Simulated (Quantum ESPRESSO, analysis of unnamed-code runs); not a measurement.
# Cutoff error of the highest H local mode of the doubly negative B vacancy with one H in cubic BN

## What is wanted

Hydrogen caught in a boron vacancy of cubic BN should show a local vibration far above the lattice modes, which an infrared spectrum could use to identify the defect. Computing that mode takes many force calculations on a large cell, so a low plane-wave cutoff is tempting. A total energy is much cheaper. This memo asks whether the cutoff error of the mode is proportional to that of the total energy, and what such a rule gives at 517 eV if only the energy is known there.

The defect has charge −2 and sits in a supercell of 64 host sites. Its highest mode is the stretch of an N–H bond: the vacancy is surrounded by nitrogen, and in the full calculation the hydrogen, bound to one of these neighbours, carries more than nine tenths of the motion.

## The model

A cutoff E_c leaves out the plane waves of higher kinetic energy. In second-order perturbation theory, in atomic units, their absence raises the total energy by

T(E_c) = Σ |⟨G|H|ψ⟩|² / (G²/2 − ε),

summed over the occupied states ψ, with energies ε, and over all G with G²/2 > E_c. The high-G parts of the states come from the regions close to the nuclei, so T is nearly a sum over atoms and falls quickly with the cutoff.

Let V(u) be the complete-basis energy along the stretch coordinate u. The truncated calculation sees V + T. The tail changes the curvature directly, and it also shifts the equilibrium bond length, where the anharmonic bond has another curvature. To first order in T the force constant k = V″ changes by

δk = T″ − (V‴/V″) T′.

Since the frequency goes as √k, its relative error is δk/(2k) for small δk. A change of the lattice constant with cutoff adds another term.

The decisive assumption is that all these terms are a fixed share of T at every cutoff. The mode y is then linear in T. The complete-basis energy is not known here, so the error is counted from the run at 789 eV. With x the energy per atom of the defect supercell above that run,

y = a_y + b_y x.

The intercept a_y therefore belongs to 789 eV, not to the complete basis.

| quantity | symbol | value | unit | origin |
| --- | --- | --- | --- | --- |
| x at 517 eV (volume per atom 5.943 Å³) | x_w | 5.610 | meV/atom | computed [1] |
| lowest cutoff | E_1 | 422 | eV | from the table |
| next cutoff among the rows | E_2 | 612 | eV | from the table |
| withheld cutoff | E_w | 517 | eV | setting of the withheld run |
| y at the lowest cutoff | y_1 | 2857.1 | cm⁻¹ | computed [2] |
| y at the next one | y_2 | 2898.5 | cm⁻¹ | computed [2] |

[1] Computed: Quantum ESPRESSO 7.5, plane-wave DFT, PBE, GBRV 1.5 PBE potentials; relaxation of all atoms of a defect supercell at fixed charge in a uniform background.

[2] Computed: Quantum ESPRESSO 7.5, plane-wave DFT, PBE, GBRV 1.5 PBE potentials; harmonic modes of the atoms near the defect from central differences of forces, the other atoms held.

## The working

The line is fitted to three cutoffs; the mode at 517 eV is withheld.

Rows of the fit: cutoff, volume per atom of the relaxed host, ground-state energy per atom x over that at 789 eV, and y = highest local mode (H) (computed: Quantum ESPRESSO 7.5, plane-wave DFT, PBE, GBRV 1.5 PBE potentials; harmonic modes of the atoms near the defect from central differences of forces, the other atoms held):

| cutoff (eV) | Ω (Å³) | x (meV/atom) | y (cm⁻¹) |
| --- | --- | --- | --- |
| 422 | 5.825 | 62.29 | 2857.1 |
| 612 | 5.951 | 3.48 | 2898.5 |
| 789 | 5.948 | 0 | 2898.6 |

The means are the sums of the printed values divided by three:

x̄ = (62.29 + 3.48 + 0)/3 = 21.923 meV/atom

ȳ = (2857.1 + 2898.5 + 2898.6)/3 = 2884.7 cm⁻¹

The sums over the deviations from these means are

S_xx = (62.29 − 21.923)² + (3.48 − 21.923)² + (0 − 21.923)² = 2450 (meV/atom)²

S_xy = (62.29 − 21.923) × (2857.1 − 2884.7) + (3.48 − 21.923) × (2898.5 − 2884.7) + (0 − 21.923) × (2898.6 − 2884.7) = −1673 (meV/atom) cm⁻¹

Least squares gives the slope and the intercept:

b_y = S_xy/S_xx = −1673/2450 = −0.6829 cm⁻¹ per meV/atom

a_y = ȳ − b_y x̄ = 2884.7 + 0.6829 × 21.923 = 2899.7 cm⁻¹

At 517 eV the energy error is x_w = 5.610 meV/atom, so

y_w = a_y + b_y x_w = 2899.7 − 0.6829 × 5.610 = 2895.9 cm⁻¹.

For contrast, an interpolation linear in the cutoff itself, between 422 and 612 eV, gives

y_w(lin) = 2857.1 + 41.40 × 95/190 = 2877.8 cm⁻¹.

The slope also turns a tolerance on the mode into one on the energy. For 2 cm⁻¹,

x_tol = 2/0.6829 = 2.9 meV/atom.

| quantity | by hand | reference | unit | hand value less reference |
| --- | --- | --- | --- | --- |
| y at the withheld cutoff: line in the energy error against its own runs | 2895.9 | 2895.6 (a) | cm⁻¹ | +0.30 |
| the same, linear in the cutoff | 2877.8 | 2895.6 (a) | cm⁻¹ | −18 |

(a) Full calculation, as in [2].

## The answer and its doubt

The rule gives 2895.9 cm⁻¹ at 517 eV, and the full calculation at that cutoff gives 2895.6 cm⁻¹. The line misses two of its own three rows by about 1 cm⁻¹, so this is agreement, and 1 cm⁻¹ is a fair estimate of the doubt. Interpolation in the cutoff is 18 cm⁻¹ too low because it spreads evenly a change that is nearly complete by 517 eV.

Proportionality holds for the large part of the error but not for its last few cm⁻¹. From 612 to 789 eV the energy still falls by 3.48 meV/atom, for which the line predicts a rise of about 2 cm⁻¹; the mode rises by only 0.1 cm⁻¹. The energy tolerance is accordingly too strict at 612 eV: that run fails it, although its mode already matches the one at 789 eV.

The test is also a mild one. Simply using the 789 eV mode at 517 eV would have missed by 3.0 cm⁻¹.

## What would do better

The host cell was relaxed at each cutoff, and at 422 eV its volume is about 2% too small. Repeating the 422 eV mode at the 789 eV lattice constant would separate the effect of volume from the direct effect of the missing waves. A run above 789 eV would show how far the zero of x lies from the complete basis.

For comparison with a spectrum, the cutoff is not the main concern. These are harmonic frequencies, and anharmonicity typically lowers an N–H stretch by roughly 100 cm⁻¹ or more. The energy along the stretch should be computed well beyond the harmonic range and the vibrational levels solved in it. A measured line and its shift on replacing H by deuterium would test the assignment.

## What the hit says about cubic BN

Relative to 789 eV, going from 422 to 517 eV reduces the energy error to about 9% of its value, the mode error to about 7% and the volume error to about 4%. The three fall together, which has a plausible common origin in nitrogen. Its compact 2p states, with no p core beneath them, need the short waves, and nitrogen is both half of the host and the partner of hydrogen in the bond. This is argued from the chemistry, not shown by the fit.

The same figures leave the route open. If the whole drift came through the lattice constant, a volume 2% too small would have to lower the mode by about 1.4%, which is not implausible. A smaller vacancy brings the other nitrogen lone pairs closer to the hydrogen, and their attraction could soften the N–H bond, though closer repulsion would act the other way. The agreement therefore supports the total energy as a practical guide to this mode's cutoff error, but does not show that the missing waves act on the N–H bond directly.

Wall times in the study that this comes from, which may hold more runs than are used here (Quantum ESPRESSO's pw.x, PBE), on shared hosts:

| run | formula | atoms | charge | k-mesh | cutoff | hardware | runs | wall time |
| --- | --- | --- | --- | --- | --- | --- | --- | --- |
| cell relaxation | BN | 2 | 0 | 10×10×10 | 517 eV | 4 MPI ranks of Arm Neoverse V1 | 1 | 2.8 s |
| relaxation of atoms | B31HN32 | 64 | -2 | – | 517 eV | 4 MPI ranks of Arm Neoverse V1 | 1 | 59 s |
| SCF | B31HN32 | 64 | -2 | – | 517 eV | 4 MPI ranks of Arm Neoverse V1 | 30 | 7 to 8.3 s each |
| cell relaxation | BN | 2 | 0 | 10×10×10 | 421.8 eV | 4 MPI ranks of Intel Xeon Platinum 8259CL at 2.50GHz (Skylake/Cascade Lake) | 1 | 4.2 s |
| relaxation of atoms | B31HN32 | 64 | -2 | – | 421.8 eV | 4 MPI ranks of Intel Xeon Platinum 8259CL at 2.50GHz (Skylake/Cascade Lake) | 1 | 45 s |
| SCF | B31HN32 | 64 | -2 | – | 421.8 eV | 4 MPI ranks of Intel Xeon Platinum 8259CL at 2.50GHz (Skylake/Cascade Lake) | 30 | 6.1 to 8.9 s each |
| cell relaxation | BN | 2 | 0 | 10×10×10 | 789.1 eV | 4 MPI ranks of Arm Neoverse V1 | 1 | 5.6 s |
| relaxation of atoms | B31HN32 | 64 | -2 | – | 789.1 eV | 4 MPI ranks of Arm Neoverse V1 | 1 | 1.7 min |
| SCF | B31HN32 | 64 | -2 | – | 789.1 eV | 4 MPI ranks of Arm Neoverse V1 | 30 | 10 to 13 s each |
| cell relaxation | BN | 2 | 0 | 10×10×10 | 612.3 eV | 4 MPI ranks of Arm Neoverse V2 | 1 | 3.8 s |
| relaxation of atoms | B31HN32 | 64 | -2 | – | 612.3 eV | 4 MPI ranks of Arm Neoverse V2 | 1 | 62 s |
| SCF | B31HN32 | 64 | -2 | – | 612.3 eV | 4 MPI ranks of Arm Neoverse V2 | 30 | 6.5 to 7.9 s each |
